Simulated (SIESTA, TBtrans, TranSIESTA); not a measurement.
## Transport through B chain with a C atom bridging one bond

Aim: the current through B chain with a C atom bridging one bond as the bias grows, with the potential solved under bias. The current runs along the third cell vector; the first and last atoms are layers of the leads.

Method: LDA, numerical atomic orbitals (SZP), PseudoDojo norm-conserving files converted to PSML; Green functions with half-infinite leads, in the first sound run; inputs show where later runs differ, in SIESTA 5.4.2, TranSIESTA 5.4.2 and TBtrans 5.4.2.

This is a report of a sequence of runs, with most program output left out.

### 1. The starting structure

The cell holds 15 atoms: 14 B and 1 C. Its edges and angles: a = 9.000 Å, b = 9.000 Å, c = 21.900 Å, α = 90.0°, β = 90.0°, γ = 90.0°. Regions: left electrode layer, 5 atoms (5 B); scattering region, 5 atoms (4 B and 1 C); right electrode layer, 5 atoms (5 B). Vacuum lies along a and b. The structure's axis is c.

Coordinates:

```xyz
15
Lattice="9.0000 0.0000 0.0000 0.0000 9.0000 0.0000 0.0000 0.0000 21.9000" Properties=species:S:1:pos:R:3
B     4.5000    4.5000    0.7750
B     4.5000    4.5000    2.3250
B     4.5000    4.5000    3.8750
B     4.5000    4.5000    5.4250
B     4.5000    4.5000    6.9750
B     4.5000    4.5000    8.5250
B     4.5000    4.5000   10.0750
C     5.5530    4.5000   10.9500
B     4.5000    4.5000   11.8250
B     4.5000    4.5000   13.3750
B     4.5000    4.5000   14.9250
B     4.5000    4.5000   16.4750
B     4.5000    4.5000   18.0250
B     4.5000    4.5000   19.5750
B     4.5000    4.5000   21.1250
```

### 2. Bulk run of the lead

The half-infinite leads enter through self-energies, which come from the Hamiltonian of one bulk principal layer. This run also gives the lead's Fermi level, to which the junction is matched.

ELEC.fdf

```
SystemLabel ELEC
NumberOfAtoms 5
NumberOfSpecies 2
%block ChemicalSpeciesLabel
  1 5 B
  2 6 C
%endblock ChemicalSpeciesLabel
LatticeConstant 1.0 Ang
%block LatticeVectors
  9.000000 0.000000 0.000000
  0.000000 9.000000 0.000000
  0.000000 0.000000 7.750000
%endblock LatticeVectors
AtomicCoordinatesFormat Ang
%block AtomicCoordinatesAndAtomicSpecies
  4.500000 4.500000 0.775000 1
  4.500000 4.500000 2.325000 1
  4.500000 4.500000 3.875000 1
  4.500000 4.500000 5.425000 1
  4.500000 4.500000 6.975000 1
%endblock AtomicCoordinatesAndAtomicSpecies
XC.Functional LDA
XC.Authors PW92
PAO.BasisSize SZP
PAO.EnergyShift 0.01 Ry
PAO.SplitNorm 0.15
Mesh.Cutoff 250 Ry
ElectronicTemperature 300 K
Spin non-polarized
MaxSCFIterations 200
SCF.MustConverge true
SCF.DM.Tolerance 0.0001
SCF.H.Tolerance 0.001 eV
SCF.Mixer.Method Pulay
SCF.Mixer.Weight 0.1
SCF.Mixer.History 10
WriteMullikenPop 1
%block kgrid.MonkhorstPack
  1 0 0 0.0
  0 1 0 0.0
  0 0 40 0.0
%endblock kgrid.MonkhorstPack
Diag.ParallelOverK true
TS.HS.Save true
```

The run is started by

```console
OMP_NUM_THREADS=1 mpirun -n 2 siesta ELEC.fdf > main.lead.out
```

Run time: 3 s. Hardware: 2 MPI ranks of Arm Neoverse V1, shared host; peak memory 0.38 GiB.

Numbers from this step:

```
free energy                                    : -387.4267 eV
Fermi energy                                   : -6.696 eV
orbitals                                       : 45
largest coupling past the next principal layer : 0 eV
```

SIESTA lists orbital radii in bohr. The longest on the lead's atoms, 6.34 bohr, is 3.36 Å, so two such orbitals overlap up to 6.71 Å; the nearest atoms of layers two apart are 9.30 Å apart. The projectors of the pseudopotentials let the Hamiltonian reach a little farther than the overlap.

The open system couples each principal layer to its neighbours alone. The stored Hamiltonian has no element past the next layer.

### 3. The junction at zero bias

This step: LDA, numerical atomic orbitals (SZP), PseudoDojo norm-conserving files converted to PSML; open system by non-equilibrium Green functions (TranSIESTA 5.4.2).

Now the junction itself. A periodic cycle gives a start, then the density is found from Green functions with open boundaries, summed on a complex contour that starts below the deepest valence shell.

DEV.fdf

```
SystemLabel DEV
NumberOfAtoms 15
NumberOfSpecies 2
%block ChemicalSpeciesLabel
  1 5 B
  2 6 C
%endblock ChemicalSpeciesLabel
LatticeConstant 1.0 Ang
%block LatticeVectors
  9.000000 0.000000 0.000000
  0.000000 9.000000 0.000000
  0.000000 0.000000 21.900000
%endblock LatticeVectors
AtomicCoordinatesFormat Ang
%block AtomicCoordinatesAndAtomicSpecies
  4.500000 4.500000 0.775000 1
  4.500000 4.500000 2.325000 1
  4.500000 4.500000 3.875000 1
  4.500000 4.500000 5.425000 1
  4.500000 4.500000 6.975000 1
  4.500000 4.500000 8.525000 1
  4.500000 4.500000 10.075000 1
  5.553000 4.500000 10.950000 2
  4.500000 4.500000 11.825000 1
  4.500000 4.500000 13.375000 1
  4.500000 4.500000 14.925000 1
  4.500000 4.500000 16.475000 1
  4.500000 4.500000 18.025000 1
  4.500000 4.500000 19.575000 1
  4.500000 4.500000 21.125000 1
%endblock AtomicCoordinatesAndAtomicSpecies
XC.Functional LDA
XC.Authors PW92
PAO.BasisSize SZP
PAO.EnergyShift 0.01 Ry
PAO.SplitNorm 0.15
Mesh.Cutoff 250 Ry
ElectronicTemperature 300 K
Spin non-polarized
MaxSCFIterations 200
SCF.MustConverge true
SCF.DM.Tolerance 0.002
SCF.H.Tolerance 0.03 eV
TS.SCF.DM.Tolerance 0.0001
TS.SCF.H.Tolerance 2.205e-04 Ry
SCF.Mixer.Method Pulay
SCF.Mixer.Weight 0.1
SCF.Mixer.History 10
WriteMullikenPop 1
%block kgrid.MonkhorstPack
  1 0 0 0.0
  0 1 0 0.0
  0 0 7 0.0
%endblock kgrid.MonkhorstPack
%block TS.Elecs
  Left
  Right
%endblock TS.Elecs
%block TS.Elec.Left
  HS ELEC.TSHS
  chemical-potential Left
  semi-inf-direction -A3
  electrode-position 1
  bulk true
  Eta 0.0001 eV
  Out-of-core true
  tbt.Out-of-core false
%endblock TS.Elec.Left
%block TS.Elec.Right
  HS ELEC.TSHS
  chemical-potential Right
  semi-inf-direction +A3
  electrode-position end -1
  bulk true
  Eta 0.0001 eV
  Out-of-core true
  tbt.Out-of-core false
%endblock TS.Elec.Right
%block TS.ChemPots
  Left
  Right
%endblock TS.ChemPots
%block TS.ChemPot.Left
  mu V/2
  contour.eq
    begin
      C-Left
      T-Left
    end
%endblock TS.ChemPot.Left
%block TS.Contour.C-Left
  part circle
  from -30.0 eV + V/2 to -10 kT + V/2
  points 25
  method g-legendre
%endblock TS.Contour.C-Left
%block TS.Contour.T-Left
  part tail
  from prev to inf
  points 10
  method g-fermi
%endblock TS.Contour.T-Left
%block TS.ChemPot.Right
  mu -V/2
  contour.eq
    begin
      C-Right
      T-Right
    end
%endblock TS.ChemPot.Right
%block TS.Contour.C-Right
  part circle
  from -30.0 eV - V/2 to -10 kT - V/2
  points 25
  method g-legendre
%endblock TS.Contour.C-Right
%block TS.Contour.T-Right
  part tail
  from prev to inf
  points 10
  method g-fermi
%endblock TS.Contour.T-Right
TS.Elecs.Neglect.Principal true
TS.Contours.Eq.Pole 2.5 eV
%block TS.Contours.nEq
  neq
%endblock TS.Contours.nEq
%block TS.Contour.nEq.neq
  part line
  from -|V|/2 - 5 kT to |V|/2 + 5 kT
  delta 0.02 eV
  method mid-rule
%endblock TS.Contour.nEq.neq
SaveElectrostaticPotential true
DM.UseSaveDM true
SolutionMethod transiesta
TS.Voltage 0 eV
TS.SCF.dQ.Converge false
TS.Contours.nEq.Eta 0.005 eV
```

The run is started by

```console
OMP_NUM_THREADS=1 mpirun -n 2 siesta DEV.fdf > main.scf0.out
```

The job ended after 15 s (2 MPI ranks; peak memory 0.55 GiB).

This step gave:

- orbitals: 135
- excess charge of the open region: -0.0109 e

The open region is not held to a fixed charge; it ends 0.011 electron under neutrality, which is small. The largest force on an atom between the electrode layers and over 3 Å from them is 6.3 eV/Å, so this geometry lies far from its minimum at this level.

### 4. Transmission at zero bias

This step: LDA, numerical atomic orbitals (SZP), PseudoDojo norm-conserving files converted to PSML; open system by non-equilibrium Green functions (TBtrans 5.4.2).

T(E) comes from the Green function of the saved Hamiltonian with both leads attached, energy by energy.

TBT.fdf

```
TS.Voltage 0 eV
%block TBT.k
  1 0 0 0.0
  0 1 0 0.0
  0 0 1 0.0
%endblock TBT.k
%block TBT.Contour.line
  from -2.0125 eV to 2.0125 eV
  delta 0.025 eV
  method mid-rule
%endblock TBT.Contour.line
TBT.T.Bulk true
TBT.DOS.Gf true
TBT.T.Eig 3
TBT.Elecs.Eta 0.0001 eV
TBT.DOS.A true
TBT.Current.Orb true
%include DEV.fdf
```

The run is started by

```console
OMP_NUM_THREADS=1 mpirun -n 2 tbtrans TBT.fdf > main.tbt0.out
```

The job ended after 1.5 s (2 MPI ranks; peak memory 0.17 GiB).

Numbers from this step:

- transmission at the Fermi level: 0.9219
- open channels of the lead: 1.999
- conductance: 0.9227 G₀
- thermopower: -4.393 μV/K

One spin; set to 0 where a lead has no channel. Transmission against energy, zero at the Fermi level:

| energy (eV) | transmission |
| --- | --- |
| -2.000 | 0 |
| -1.800 | 0 |
| -1.600 | 0 |
| -1.400 | 0 |
| -1.200 | 0 |
| -1.000 | 0 |
| -0.800 | 0.294 |
| -0.600 | 0.592 |
| -0.400 | 0.726 |
| -0.200 | 0.823 |
| 0.000 | 0.922 |
| 0.200 | 1.05 |
| 0.400 | 1.23 |
| 0.600 | 1.45 |
| 0.800 | 1.61 |
| 0.875 | 1.62 |
| 1.000 | 1.58 |
| 1.200 | 1.42 |
| 1.400 | 1.24 |
| 1.600 | 1.10 |
| 1.800 | 0.997 |
| 2.000 | 0.927 |

Mulliken DOS an atom, one spin over height of the atomic layer and energy from the Fermi level.

log10 of the mean of each cell in states/eV. Values, 12 rows by 5 columns:
```
-0.7 -0.9 -0.9 -0.9 -0.7
-0.7 -0.8 -0.7 -0.8 -0.7
-0.7 -0.7 -0.5 -0.7 -0.7
-0.6 -0.7 -0.4 -0.7 -0.6
-0.5 -0.8 -0.4 -0.8 -0.5
-0.5 -1.0 -0.6 -1.0 -0.5
-0.5 -1.1 -0.7 -1.1 -0.5
-0.6 -1.2 -0.9 -1.2 -0.6
-0.9 -1.6 -1.4 -1.6 -0.9
-4.9 -5.5 -5.2 -5.5 -4.9
-5.2 -5.6 -5.4 -5.6 -5.2
-5.2 -5.4 -5.2 -5.4 -5.2
```
Columns: height of the atomic layer (Å) from 8.53 to 13.4 (not evenly spaced); rows upwards: energy from the Fermi level (eV) from -2 to 2.

One spin. Table of open channels of the lead by energy, zero at the Fermi level:

energy (eV), open channels of the lead and a bar:
```
   -0.900       0.00 
   -0.800       2.00 ##############################
   -0.700       2.00 ##############################
   -0.600       2.00 ##############################
   -0.500       2.00 ##############################
   -0.400       2.00 ##############################
   -0.300       2.00 ##############################
   -0.200       2.00 ##############################
   -0.100       2.00 ##############################
    0.000       2.00 ##############################
    0.100       2.00 ##############################
    0.200       2.00 ##############################
    0.300       2.00 ##############################
    0.400       2.00 ##############################
    0.500       2.00 ##############################
    0.600       2.00 ##############################
    0.700       2.00 ##############################
    0.800       2.00 ##############################
    0.900       2.00 ##############################
    1.000       2.00 ##############################
    1.100       2.00 ##############################
    1.200       2.00 ##############################
    1.300       2.00 ##############################
    1.400       2.00 ##############################
    1.500       2.00 ##############################
    1.600       2.00 ##############################
    1.700       2.00 ##############################
    1.800       2.00 ##############################
    1.900       2.00 ##############################
    2.000       2.00 ##############################
```

One spin; device region. Table of density of states, device by energy, zero at the Fermi level; read off at these points:

| energy (eV) | density of states, device (states/eV) |
| --- | --- |
| -1.00 | 8.0e-5 |
| -0.90 | 4.2e-4 |
| -0.80 | 0.563 |
| -0.70 | 0.690 |
| -0.60 | 0.754 |
| -0.50 | 0.801 |
| -0.40 | 0.842 |
| -0.30 | 0.881 |
| -0.20 | 0.920 |
| -0.10 | 0.961 |
| 0.00 | 1.00 |
| 0.10 | 1.05 |
| 0.20 | 1.10 |
| 0.30 | 1.15 |
| 0.40 | 1.20 |
| 0.50 | 1.25 |
| 0.60 | 1.29 |
| 0.70 | 1.31 |
| 0.72 | 1.31 |
| 0.80 | 1.30 |
| 0.90 | 1.26 |
| 1.00 | 1.20 |
| 1.10 | 1.12 |
| 1.20 | 1.05 |
| 1.30 | 0.980 |
| 1.40 | 0.924 |
| 1.50 | 0.877 |
| 1.60 | 0.840 |
| 1.70 | 0.809 |
| 1.80 | 0.784 |
| 1.90 | 0.763 |
| 2.00 | 0.745 |

Table of eigenchannel transmission by energy, zero at the Fermi level:

| energy (eV) | channel 1 | channel 2 | channel 3 |
| --- | --- | --- | --- |
| -2.000 | 9.0e-11 | 7.4e-12 | 2.1e-12 |
| -1.800 | 4.4e-11 | 1.4e-11 | 2.4e-12 |
| -1.600 | 3.4e-11 | 3.1e-11 | 2.4e-12 |
| -1.400 | 9.2e-11 | 3.9e-11 | 2.2e-12 |
| -1.200 | 4.1e-10 | 8.3e-11 | 1.7e-12 |
| -1.000 | 5.3e-9 | 5.8e-10 | 9.5e-13 |
| -0.800 | 0.276 | 0.0187 | 4.0e-13 |
| -0.600 | 0.526 | 0.0669 | 1.7e-13 |
| -0.400 | 0.606 | 0.120 | 1.1e-13 |
| -0.200 | 0.637 | 0.186 | 2.7e-13 |
| 0.000 | 0.647 | 0.275 | 5.0e-13 |
| 0.200 | 0.647 | 0.403 | 7.7e-13 |
| 0.400 | 0.642 | 0.587 | 1.0e-12 |
| 0.600 | 0.812 | 0.634 | 1.3e-12 |
| 0.800 | 0.981 | 0.625 | 1.5e-12 |
| 1.000 | 0.969 | 0.615 | 1.7e-12 |
| 1.200 | 0.815 | 0.606 | 1.9e-12 |
| 1.400 | 0.644 | 0.596 | 2.0e-12 |
| 1.600 | 0.588 | 0.511 | 2.0e-12 |
| 1.800 | 0.580 | 0.418 | 2.1e-12 |
| 2.000 | 0.572 | 0.355 | 2.1e-12 |

The conductance is 0.923 G0. The largest eigenchannels at the Fermi level pass 0.65 and 0.27. By hand: With G0 = 2e²/h = 77.48 µS, G = 0.923 × 77.48 µS = 71.5 µS, a resistance of 14.0 kΩ. Mott's formula S = −(π²k²T/3e) d ln T/dE has the factor 7.33 µV/K × eV at 300 K; T(−0.05 eV) = 0.8953 and T(+0.05 eV) = 0.9503 give a slope of 0.596 per eV and S ≈ -4.36 µV/K, against -4.39 from the full integral. The shot noise follows from the channels: F = ΣT(1 − T)/ΣT = 0.428 / 0.922 = 0.46.

### 5. Self-consistent junction under bias, bias 0.25 V

This step: LDA, numerical atomic orbitals (SZP), PseudoDojo norm-conserving files converted to PSML; open system by non-equilibrium Green functions (TranSIESTA 5.4.2).

The lower lead's level is set to +0.125 eV and the upper one's to -0.125 eV. The run starts from the density of the voltage before, since a large jump in bias often fails to converge.

DEV.fdf: that of step 3 with these lines changed.

```diff
@@ -39,3 +39,3 @@
 Spin non-polarized
-MaxSCFIterations 200
+MaxSCFIterations 120
 SCF.MustConverge true
@@ -44,6 +44,6 @@
 TS.SCF.DM.Tolerance 0.0001
-TS.SCF.H.Tolerance 2.205e-04 Ry
+TS.SCF.H.Tolerance 3.675e-04 Ry
 SCF.Mixer.Method Pulay
 SCF.Mixer.Weight 0.1
-SCF.Mixer.History 10
+SCF.Mixer.History 4
 WriteMullikenPop 1
@@ -136,3 +136,3 @@
 SolutionMethod transiesta
-TS.Voltage 0 eV
+TS.Voltage 0.25 eV
 TS.SCF.dQ.Converge false
```

The run is started by

```console
OMP_NUM_THREADS=1 mpirun -n 2 siesta DEV.fdf > main.scf0.25.out
```

It took 8 s on 2 MPI ranks; peak memory 0.6 GiB.

This step gave:

- excess charge of the open region: -0.011 e

Electrostatic, mean over the points within 1.5 Å of the atoms' projections. The potential energy less that at 0 V, bias 0.25 V by z:

z (Å), potential energy less that at 0 V, bias 0.25 V (eV) and a bar from the least value:
```
        0      0.125 ##############################
        1      0.119 #############################
        2      0.113 #############################
        3      0.107 ############################
        4      0.103 ###########################
        5      0.100 ###########################
        6      0.103 ###########################
        7      0.106 ############################
        8      0.105 ############################
        9      0.068 #######################
       10      0.027 ##################
       11      0.005 ###############
       12     -0.024 ############
       13     -0.073 ######
       14     -0.109 #
       15     -0.110 #
       16     -0.105 ##
       17     -0.103 ##
       18     -0.105 ##
       19     -0.109 #
       20     -0.115 #
       21     -0.121
```

The open region is not held to a fixed charge; it ends 0.011 electron under neutrality, which is small. Over a third of the bias falls in the electrode layers or within 2 Å of them; a longer scattering region was not tried.

### 6. Transmission and current under bias, bias 0.25 V

This step: LDA, numerical atomic orbitals (SZP), PseudoDojo norm-conserving files converted to PSML; open system by non-equilibrium Green functions (TBtrans 5.4.2).

The transmission is formed anew from the Hamiltonian under bias, and the current is its integral weighted by the difference of the leads' Fermi functions.

TBT.fdf: that of step 4 with these lines changed.

```diff
@@ -1,2 +1,2 @@
-TS.Voltage 0 eV
+TS.Voltage 0.25 eV
 %block TBT.k
```

The run is started by

```console
OMP_NUM_THREADS=1 mpirun -n 2 tbtrans TBT.fdf > main.tbt0.25.out
```

Run time: 1.5 s. Hardware: 2 MPI ranks; peak memory 0.18 GiB.

Numbers from this step:

```
transmission at the Fermi level : 0.9215
current                         : 1.79e-5 A, both spins
```

One spin; bias 0.25 V; set to 0 where a lead has no channel. Table of transmission by energy, zero at the mean Fermi level:

| energy (eV) | transmission |
| --- | --- |
| -2.000 | 0 |
| -1.900 | 0 |
| -1.800 | 0 |
| -1.700 | 0 |
| -1.600 | 0 |
| -1.500 | 0 |
| -1.400 | 0 |
| -1.300 | 0 |
| -1.200 | 0 |
| -1.100 | 0 |
| -1.000 | 0 |
| -0.900 | 0 |
| -0.800 | 0 |
| -0.700 | 0.383 |
| -0.600 | 0.561 |
| -0.500 | 0.655 |
| -0.400 | 0.721 |
| -0.300 | 0.774 |
| -0.200 | 0.822 |
| -0.100 | 0.870 |
| 0.000 | 0.921 |
| 0.100 | 0.980 |
| 0.200 | 1.05 |
| 0.300 | 1.13 |
| 0.400 | 1.22 |
| 0.500 | 1.33 |
| 0.600 | 1.44 |
| 0.700 | 1.54 |
| 0.800 | 1.60 |
| 0.875 | 1.62 |
| 0.900 | 1.62 |
| 1.000 | 1.59 |
| 1.100 | 1.52 |
| 1.200 | 1.43 |
| 1.300 | 1.33 |
| 1.400 | 1.25 |
| 1.500 | 1.17 |
| 1.600 | 1.10 |
| 1.700 | 1.05 |
| 1.800 | 0.999 |
| 1.900 | 0.960 |
| 2.000 | 0.928 |

The current is 17.9 μA for both spins, so I/V is 0.924 G0. TBtrans prints one spin, half of that. By hand: Landauer's sum over the window from -0.125 to 0.125 eV: T at five even points is 0.858, 0.889, 0.921, 0.957, 0.996, Simpson's rule gives a mean of 0.923, and I ≈ 77.48 µS × 0.923 × 0.25 V = 17.9 μA, with sharp Fermi edges.

### 7. The open system under bias, bias 0.5 V

This step: LDA, numerical atomic orbitals (SZP), PseudoDojo norm-conserving files converted to PSML; open system by non-equilibrium Green functions (TranSIESTA 5.4.2).

The bias moves on to 0.5 V from the last converged density.

DEV.fdf: that of step 5 with these lines changed.

```diff
@@ -136,3 +136,3 @@
 SolutionMethod transiesta
-TS.Voltage 0.25 eV
+TS.Voltage 0.5 eV
 TS.SCF.dQ.Converge false
```

The run is started by

```console
OMP_NUM_THREADS=1 mpirun -n 2 siesta DEV.fdf > main.scf0.5.out
```

Run time: 9.2 s. Hardware: 2 MPI ranks; peak memory 0.54 GiB.

Electrostatic, mean over the points within 1.5 Å of the atoms' projections. The potential energy less that at 0 V, bias 0.5 V by z:

| z (Å) | potential energy less that at 0 V, bias 0.5 V (eV) |
| --- | --- |
| 0 | 0.250 |
| 1 | 0.237 |
| 2 | 0.225 |
| 3 | 0.213 |
| 4 | 0.203 |
| 5 | 0.197 |
| 6 | 0.201 |
| 7 | 0.205 |
| 8 | 0.202 |
| 9 | 0.131 |
| 10 | 0.0589 |
| 11 | 0.0207 |
| 12 | -0.0424 |
| 13 | -0.144 |
| 14 | -0.221 |
| 15 | -0.222 |
| 16 | -0.211 |
| 17 | -0.205 |
| 18 | -0.210 |
| 19 | -0.218 |
| 20 | -0.229 |
| 21 | -0.241 |

The open region is not held to a fixed charge; it ends 0.012 electron under neutrality, which is small. Over a third of the bias falls in the electrode layers or within 2 Å of them; a longer scattering region was not tried.

### 8. Transmission and current under bias, bias 0.5 V

This step: LDA, numerical atomic orbitals (SZP), PseudoDojo norm-conserving files converted to PSML; open system by non-equilibrium Green functions (TBtrans 5.4.2).

TBT.fdf: that of step 6 with these lines changed.

```diff
@@ -1,2 +1,2 @@
-TS.Voltage 0.25 eV
+TS.Voltage 0.5 eV
 %block TBT.k
```

The run is started by

```console
OMP_NUM_THREADS=1 mpirun -n 2 tbtrans TBT.fdf > main.tbt0.5.out
```

Run time: 1.5 s. Hardware: 2 MPI ranks; peak memory 0.18 GiB.

One spin; bias 0.5 V; set to 0 where a lead has no channel. Table of transmission by energy, zero at the mean Fermi level:

| energy (eV) | transmission |
| --- | --- |
| -2.000 | 0 |
| -1.800 | 0 |
| -1.600 | 0 |
| -1.400 | 0 |
| -1.200 | 0 |
| -1.000 | 0 |
| -0.800 | 0 |
| -0.600 | 0.358 |
| -0.400 | 0.702 |
| -0.200 | 0.822 |
| 0.000 | 0.922 |
| 0.200 | 1.04 |
| 0.400 | 1.21 |
| 0.600 | 1.42 |
| 0.800 | 1.60 |
| 0.900 | 1.62 |
| 1.000 | 1.60 |
| 1.200 | 1.44 |
| 1.400 | 1.26 |
| 1.600 | 1.11 |
| 1.800 | 1.01 |
| 2.000 | 0.931 |

The current is 36.0 μA for both spins, so I/V is 0.928 G0. TBtrans prints one spin, half of that.

(Part 1 of 2 ends here.)

[Logs are printed without paths, hosts, clocks, repeated set-up lines and the standing remarks that a program may print on its own settings, such as how far it seeks lower states.]

[Hosts, paths, dates, database ids (printed as entryN), source tags and the programs' standing remarks are cut or masked in the printed files.]
